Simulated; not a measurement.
# CsSe4Cl (built on the sites of a database entry of CsClO4): cost and accuracy of phonon frequencies

Aim: how much do the phonons of CsSe4Cl (built on the sites of a database entry of CsClO4) hang on the functional and the potentials, and what does each cost?

Main program and level: unnamed code; DFT PBEsol, scalar-relativistic, plane waves, PAW, in the first sound run; inputs show where later runs differ.

The structure was built from a prototype and need not be the compound's stable phase.

## Step 1: The structure

Symmetry: F-43m, No. 216, cubic system. Conventional cell: a = 8.613 Å, b = 8.613 Å, c = 8.613 Å, α = 90.00°, β = 90.00°, γ = 90.00°. Nearest to Cs lie 12 Se at 3.57 Å and 6 Cl at 4.31 Å. Nearest to Cl lie 4 Se at 1.89 Å and 6 Cs at 4.31 Å. Nearest to Se lie 1 Cl at 1.89 Å and 3 Cs at 3.57 Å. Farther neighbours and most contacts between anions are not listed.

## Step 2: Coarse relaxation

The start is far from rest, so a relaxation with loose tolerances brings it close first.

input.yaml reads:

```yaml
crystal:
  lattice:
    - [0.0, 4.3067, 4.3067]
    - [4.3067, 0.0, 4.3067]
    - [4.3067, 4.3067, 0.0]
  atoms:
    - { symbol: Cs, position: [0.5, 0.5, 0.5] }
    - { symbol: Cl, position: [0.0, 0.0, 0.0] }
    - { symbol: Se, position: [0.127, 0.127, 0.127] }
    - { symbol: Se, position: [0.619, 0.127, 0.127] }
    - { symbol: Se, position: [0.127, 0.127, 0.619] }
    - { symbol: Se, position: [0.127, 0.619, 0.127] }
kpoints:
  mp_grid: { grid: [4, 4, 4] }
hamiltonian:
  xc: pbesol
scf:
  occupations: { method: gaussian, width: 0.1 }
output:
  forces: true
  stress: true
  eigenvalues: true
relax:
  adjacent_minimum: "off"
  f_tol: 0.05
  max_steps: 80
  cell: { stress_tol: 0.5 }
```

On the command line:

```console
dft run input.yaml --threads 8 --pin off --max-ram 14336MiB --backend cpu --events-out ev --progress --plain --runs-dir out
```

Numbers of over 12 decimals in the logs are rounded to 6 here.

The program printed:

```text
The last accepted step is kept in <dir> (removed where the run ends without a failure and the disk answers)
Engine: dft, aarch64-unknown-linux-gnu
Pseudopotentials: kind: paw
Pseudopotential: Cs, paw, valence charge 9, recommended cutoff 420 eV (normal), Cs.paw
Pseudopotential: Cl, paw, valence charge 7, recommended cutoff 420 eV (normal), Cl.paw
[...]
- [4.919295, 0, 4.919295]
    - [4.919295, 4.919295, 0]
  atoms:
    - { symbol: Cs, position: [0.500000, 0.500000, 0.500000] }
    - { symbol: Cl, position: [-7.216769748976635e-19, 1.846150400900986e-19, -5.202787493448327e-19] }
    - { symbol: Se, position: [0.151283, 0.151283, 0.151283] }
    - { symbol: Se, position: [0.546152, 0.151283, 0.151283] }
    - { symbol: Se, position: [0.151283, 0.151283, 0.546152] }
    - { symbol: Se, position: [0.151283, 0.546152, 0.151283] }
[key lines of the parts left out:]
SCF converged after 6 iterations
Free energy (F): -28342.964717 eV
Fermi energy:    3.975435 eV
P = ⅓ Tr σ = -0.0001 GPa (-0.001 kbar)
```

Elapsed: 8.5 s, on 8 threads of Arm Neoverse V2, shared host; peak memory 0.75 GiB.

Step by step:

```
step  energy less that of the first step (eV)  largest force component (eV/Å)  pressure (GPa)  volume (Å³)
   1                                   0.0000                          4.9146           26.93       159.76
   2                                  -5.7166                          1.7805            9.26       184.24
   3                                  -7.3101                          0.7520            4.68       200.05
   4                                  -7.9194                          0.2120            1.19       222.34
   5                                  -7.9861                          0.0297            0.38       231.07
  6*                                  -8.0082                          0.0308            0.59       231.07
   7                                  -8.0194                          0.0685           -0.21       239.26
   8                                  -8.0217                          0.0000            0.00       238.09
  9*                                  -8.0220                          0.0000            0.00       238.09
```

Relaxation steps marked * repeat the geometry before them on a plane-wave basis chosen anew for their cell, so energy and pressure can jump there.

The run keeps the 24 symmetry operations that it works with, so distortions that break them were not tested.

```
     cell as run  before  after   change
           a (Å)   6.091  6.957  +14.2 %
           b (Å)   6.091  6.957  +14.2 %
           c (Å)   6.091  6.957  +14.2 %
volume (Å³/atom)   26.63  39.68  +49.0 %
```

The atoms that moved most (Å, as changes of fractional coordinates times the final cell):

```
atom      dx      dy      dz  length
 Se3   0.239   0.239   0.239   0.414
 Se4   0.239  -0.239  -0.239   0.414
 Se5  -0.239  -0.239   0.239   0.414
 Se6  -0.239   0.239  -0.239   0.414
```

Final coordinates:

```cif
data_structure
_symmetry_space_group_name_H-M 'P 1'
_symmetry_Int_Tables_number 1
_cell_length_a 6.9569
_cell_length_b 6.9569
_cell_length_c 6.9569
_cell_angle_alpha 60.000
_cell_angle_beta 60.000
_cell_angle_gamma 60.000
_cell_volume 238.09
loop_
_atom_site_label
_atom_site_type_symbol
_atom_site_fract_x
_atom_site_fract_y
_atom_site_fract_z
_atom_site_occupancy
Cs1 Cs 0.50000 0.50000 0.50000 1
Cl2 Cl 0.00000 0.00000 0.00000 1
Se3 Se 0.15128 0.15128 0.15128 1
Se4 Se 0.54615 0.15128 0.15128 1
Se5 Se 0.15128 0.15128 0.54615 1
Se6 Se 0.15128 0.54615 0.15128 1
```

This step gave:

| Property | Result |
| --- | --- |
| pressure | -9.44e-5 GPa |
| volume per atom | 39.68 Å³ |
| gap on the k-mesh | 0 eV |

In this step the volume went from 26.63 to 39.68 Å³/atom.

## Step 3: Relaxation

Harmonic phonons are second derivatives at a point where the forces vanish, and they are wanted at zero stress, so atoms and cell are relaxed first.

input.yaml reads:

```yaml
crystal:
  lattice:
    - [0.0, 4.9192945774, 4.9192945774]
    - [4.9192945774, 0.0, 4.9192945774]
    - [4.9192945774, 4.9192945774, 0.0]
  atoms:
    - { symbol: Cs, position: [0.5, 0.5, 0.5] }
    - { symbol: Cl, position: [0.0, 0.0, 0.0] }
    - { symbol: Se, position: [0.1512827519, 0.1512827519, 0.1512827519] }
    - { symbol: Se, position: [0.5461517443, 0.1512827519, 0.1512827519] }
    - { symbol: Se, position: [0.1512827519, 0.1512827519, 0.5461517443] }
    - { symbol: Se, position: [0.1512827519, 0.5461517443, 0.1512827519] }
kpoints:
  mp_grid: { grid: [6, 6, 6] }
hamiltonian:
  xc: pbesol
scf:
  occupations: { method: gaussian, width: 0.1 }
output:
  forces: true
  stress: true
  eigenvalues: true
  write_density: true
  write_potential: true
  elf: true
  volumetric_format: npy
relax:
  adjacent_minimum: "off"
  f_tol: 0.005
  max_steps: 80
  cell: { stress_tol: 0.05 }
```

The program printed:

```text
[...]
Crystal: 6 atoms, lattice volume = 238.089 Å³
Basis set: ecut = 420 eV, 4645 PW (Γ), exchange–correlation on 96×96×96 points (8 copies of the dense FFT grid, shifted against one another)
Bands: 48, of which v1, the nominal top of the filled ones, is band 40 counted from 1 (39 counted from 0)
Symmetry: 24 space group operations
[...]
k-points: 16 of 216 (time reversal used)
[...]
SCF iter   1: F=—  HF=-28342.968313 eV  |F-HF|=—  |Δ(HF+E_count)|=         —  Δρ=2.79e-3  dr2=2.34e-2  ethr=1.77e-3  ⟨swp⟩=7.8  Hψ=3054  notcnv=0
[...]
SCF iter   7: F=-28342.968318 eV  HF=-28342.968318 eV  |F-HF|=3.34e-9  |Δ(HF+E_count)|=   2.11e-7  Δρ=4.97e-6  dr2=7.12e-8  ethr=1.25e-10  ⟨swp⟩=12.6  Hψ=5662  notcnv=0
SCF 1 converged in 7 iterations: F = -28342.968318 eV  dr2 = 7.12e-8
[...]
relax step   1: F+E_penalty+E_count = -28342.96831758 eV  Δ(F+E_penalty+E_count) = +0.000e0 eV  max|allowed force component| = 4.661e-3 eV/Å  Δτ_max = 0.0000 Å  P = -0.011 GPa  Ω = 238.089 Å³  (7 SCF iters, dr2 threshold 1.00e-7 eV, accepted)
[...]
SCF iter   5: F=-28342.968318 eV  HF=-28342.968318 eV  |F-HF|=2.18e-11  |Δ(HF+E_count)|=  2.91e-11  Δρ=1.24e-7  dr2=4.54e-11  ethr=1.00e-12  ⟨swp⟩=6.7  Hψ=4261  notcnv=0
SCF 2 converged in 5 iterations: F = -28342.968318 eV  dr2 = 4.54e-11
[...]
relax step   2: F+E_penalty+E_count = -28342.96831760 eV  Δ(F+E_penalty+E_count) = -1.754e-8 eV  max|allowed force component| = 4.669e-3 eV/Å  Δτ_max = 0.0000 Å  P = -0.011 GPa  Ω = 238.089 Å³  stress off target by 1.05e-2 GPa  SCF on the basis re-selected at this cell (its energy is not comparable with the rows above)  (5 SCF iters)
[...]
WARN: The output density's exchange-correlation potential varies sharply where the density is thin. Do not read a vacuum level from v_tot or v_xc, or from such a field of the output density. On a cell that repeats whose density bears no net charge and no dipole along the vacuum's axis use v_es (v_loc + v_h of the components); under efield.dipole_correction with no amplitude use v_es + v_field, which holds any externa [...]
SCF converged after 5 iterations
Free energy (F): -28342.968318 eV
[...]
Internal energy: -28342.922730 eV  (E = F + TS)
E sigma→0 (E₀):  -28342.945524 eV
Entropy (-TS):   -0.045587 eV (-7.598 meV/atom)
Fermi energy:    3.986711 eV
[...]
--- Forces (eV/Å), atoms counted from 1 ---
  atom   1  Cs    -0.00000000    -0.00000000     0.00000000
  atom   2  Cl    -0.00000000     0.00000000     0.00000000
  atom   3  Se    -0.00466936    -0.00466936    -0.00466936
  atom   4  Se    -0.00466936     0.00466936     0.00466936
  atom   5  Se     0.00466936     0.00466936    -0.00466936
  atom   6  Se     0.00466936    -0.00466936     0.00466936
  max |Σ_I F_I| component: 4.69e-16 eV/Å
--- Stress (GPa, compression-positive) ---
       -0.010505      -0.000000      -0.000000
        0.000000      -0.010505      -0.000000
        0.000000      -0.000000      -0.010505
  P = ⅓ Tr σ = -0.0105 GPa (-0.105 kbar)
--- Band table (eV; the first three rows and the last of 16) ---
  k-point 0: bands = [... 36 lower, 1.6882, 1.6882, 4.2181, 4.2181, 4.2181, 4.9841, 4.9841, 4.9841, ... 4 higher]
  k-point 1: bands = [... 36 lower, 1.5966, 1.5966, 4.0436, 4.0436, 4.2213, 4.9501, 5.1320, 5.1320, ... 4 higher]
  k-point 2: bands = [... 36 lower, 1.4195, 1.4195, 3.8021, 3.8021, 4.2277, 4.9097, 5.3262, 5.3262, ... 4 higher]
  k-point 15: bands = [... 36 lower, 1.4023, 1.9590, 3.4268, 3.7211, 4.0736, 4.5186, 5.6127, 5.7715, ... 4 higher]
--- Relaxed structure (1 steps of the walk, 1 accepted, 1 SCFs on fresh bases) ---
[...]
cell:  # Å, volume = 238.0885 Å³
    - [0.0, 4.9192945774, 4.9192945774]
    - [4.9192945774, 0.0, 4.9192945774]
    - [4.9192945774, 4.9192945774, 0.0]
  atoms:
    - { symbol: Cs, position: [0.500000, 0.500000, 0.500000] }
    - { symbol: Cl, position: [0.0, 0.0, 0.0] }
    - { symbol: Se, position: [0.151283, 0.151283, 0.151283] }
    - { symbol: Se, position: [0.5461517443, 0.151283, 0.1512827519] }
    - { symbol: Se, position: [0.151283, 0.151283, 0.5461517443] }
    - { symbol: Se, position: [0.151283, 0.5461517443, 0.1512827519] }
```

It took 4.4 s on 8 threads; peak memory 0.87 GiB; 31 s of CPU time.

Little changed from the start: no atom moved by 0.005 Å and no cell edge by 0.1 %.

Numbers from this step:

| Quantity | Value |
| --- | --- |
| pressure | -0.01050 GPa |

Valence density in the ac plane of the cell as run, not the conventional one, at fractional y = 0.151, with atoms of Se within 0.2 Å of it. It is the smooth field of the valence electrons, not physical close to the nuclei.

Ten steps, logarithmic in the rise over the least value, from '0' (0 e/Å³) to '9' (30 e/Å³), each cell a mean:
```
2111111000011101122
2100000000000000122
1100000000000000011
1100000000000000001
1110000000000000000
1221000000000000001
2454210000000000001
3698420000000000001
2599731000000000000
1368731000000000000
0124421100000000000
1111211110000000000
1111111111100000001
2332111123321000001
3576311247742000001
2699621148984100001
1489731126995210001
1246531113564211111
1112321101232111122
```
Columns run along a (7.0 Å), rows up along c (7.0 Å). Atoms in or near the plane, at fractional coordinates: Se at (0.15, 0.15), Se at (0.55, 0.15), Se at (0.15, 0.55).

ELF in the ac plane of the cell as run, not the conventional one, at fractional y = 0.151, with atoms of Se within 0.2 Å of it. It is the smooth field of the valence electrons, not physical close to the nuclei.

Ten even steps from '_' (0.01) to '@' (0.85), each cell a mean:
```
%%++::==%%@@@@++::--##@@@@**::--##@@@@
@@##--..--**##++....--**##++::::**%%@@
%%##==....::--::______::--::..__::**##
====::..__________________________::--
------::..______________________..::::
********++==..__________________::++**
@@%%##%%@@%%++..________________--##@@
@@##==++@@@@%%==________________::**@@
@@%%==::##@@@@++..________________--##
##@@##==**@@%%++..________________..--
--**####**####==::....____________..::
++==++++++++++====++++==..______::++++
%%##**====--==++##%%@@%%++..____--##@@
@@@@%%**==----++##@@@@@@%%==____::**@@
@@%%**++**====++****##@@@@++..__..--%%
%%##--::++**==++##==::++%%**::......==
++##++--**%%**++####====##**--::==--::
--++####%%@@##==**@@%%##%%**--==####++
**--++%%@@@@%%++--##@@@@@@**--==%%@@%%
```
Columns run along a (7.0 Å), rows up along c (7.0 Å). Atoms in or near the plane, at fractional coordinates: Se at (0.15, 0.15), Se at (0.55, 0.15), Se at (0.15, 0.55).

Electrostatic potential energy in the ac plane of the cell as run, not the conventional one, at fractional y = 0.151, with atoms of Se within 0.2 Å of it. With pseudopotentials it is smooth inside the atoms' cores, unlike the true potential.

Ten even steps from '_' (-16 eV) to '@' (8 eV), each cell a mean:
```
**%%%%%%####%%@@@@@@@@%%##%%%%%%##==--
++##@@@@@@@@@@@@@@@@@@@@@@@@@@@@%%**==
##%%@@@@@@@@@@@@@@@@@@@@@@@@@@@@@@%%##
%%%%@@@@@@@@@@@@@@@@@@@@@@@@@@@@@@@@%%
####%%@@@@@@@@@@@@@@@@@@@@@@@@@@@@@@%%
==::--**%%@@@@@@@@@@@@@@@@@@@@@@@@@@%%
..______==%%@@@@@@@@@@@@@@@@@@@@@@@@##
....==--..++@@@@@@@@@@@@@@@@@@@@@@@@%%
==..==++::..##@@@@@@@@@@@@@@@@@@@@@@@@
##::..--::__**@@@@@@@@@@@@@@@@@@@@@@@@
@@##::______++%%@@@@@@@@@@@@@@@@@@@@@@
@@%%##++--==##%%%%@@@@@@@@@@@@@@@@@@@@
##++**##########++**##@@@@@@@@@@@@@@%%
::____::**%%##==____..++%%@@@@@@@@@@##
....--....**##--__::::..==%%@@@@@@@@##
::..++==..::##++__--++--__**@@@@@@@@%%
++__--++--__**##::..====__--%%@@@@@@%%
%%==__....__++%%##::....__::##%%%%##%%
##%%++::..::##@@@@##==....==##%%##++**
```
Columns run along a (7.0 Å; values clipped at the 3rd and 97th percentile), rows up along c (7.0 Å). Atoms in or near the plane, at fractional coordinates: Se at (0.15, 0.15), Se at (0.55, 0.15), Se at (0.15, 0.55).

In this step the volume went from 39.68 to 39.68 Å³/atom.

## Step 4: Relaxing to small forces for the phonons

Phonons need a cell at rest on their own settings, so the relaxation is repeated with tight tolerances on forces and stress on the k mesh and occupations of the first response run.

input.yaml, the sections that differ from step 3:

```yaml
scf:
  occupations: { method: methfessel_paxton, width: 0.2 }
output:
  forces: true
  stress: true
  eigenvalues: true
relax:
  adjacent_minimum: "off"
  f_tol: 0.001
  max_steps: 60
  cell: { stress_tol: 0.01 }
# crystal, kpoints, hamiltonian: as in step 3
```

The program printed:

```text
[...]
Crystal: 6 atoms, lattice volume = 238.089 Å³
Basis set: ecut = 420 eV, 4645 PW (Γ), exchange–correlation on 96×96×96 points (8 copies of the dense FFT grid, shifted against one another)
Bands: 48, of which v1, the nominal top of the filled ones, is band 40 counted from 1 (39 counted from 0)
Symmetry: 24 space group operations
[...]
k-points: 16 of 216 (time reversal used)
[...]
cell:  # Å, volume = 237.6098 Å³
    - [0, 4.915995, 4.915995]
    - [4.915995, 0, 4.915995]
    - [4.915995, 4.915995, 0]
  atoms:
    - { symbol: Cs, position: [0.5, 0.5, 0.5] }
    - { symbol: Cl, position: [0, 0, 0] }
    - { symbol: Se, position: [0.151207, 0.151207, 0.151207] }
    - { symbol: Se, position: [0.546380, 0.151207, 0.151207] }
    - { symbol: Se, position: [0.151207, 0.151207, 0.546380] }
    - { symbol: Se, position: [0.151207, 0.546380, 0.151207] }
[key lines of the parts left out:]
SCF converged after 5 iterations
Free energy (F): -28342.950615 eV
Fermi energy:    3.989490 eV
P = ⅓ Tr σ = 0.0021 GPa (0.021 kbar)
```

The job ended after 7.4 s (8 threads; peak memory 0.88 GiB).

Little changed from the start: no atom moved by 0.005 Å and no cell edge by 0.1 %.

This step gave:

```yaml
pressure: 0.002064 GPa
volume_per_atom: 39.60 Å³
```

The largest force component left is 0.42 meV/Å and the pressure is 0.002 GPa, within the tolerances set. The cell now holds 39.60 Å³/atom.

[end of part 1 of 4]

[Logs are printed without paths, hosts, clocks, repeated set-up lines and the standing remarks that a program may print on its own settings, such as how far it seeks lower states.]

[Hosts, paths, dates, database ids (printed as entryN), source tags and the programs' standing remarks are cut or masked in the printed files.]
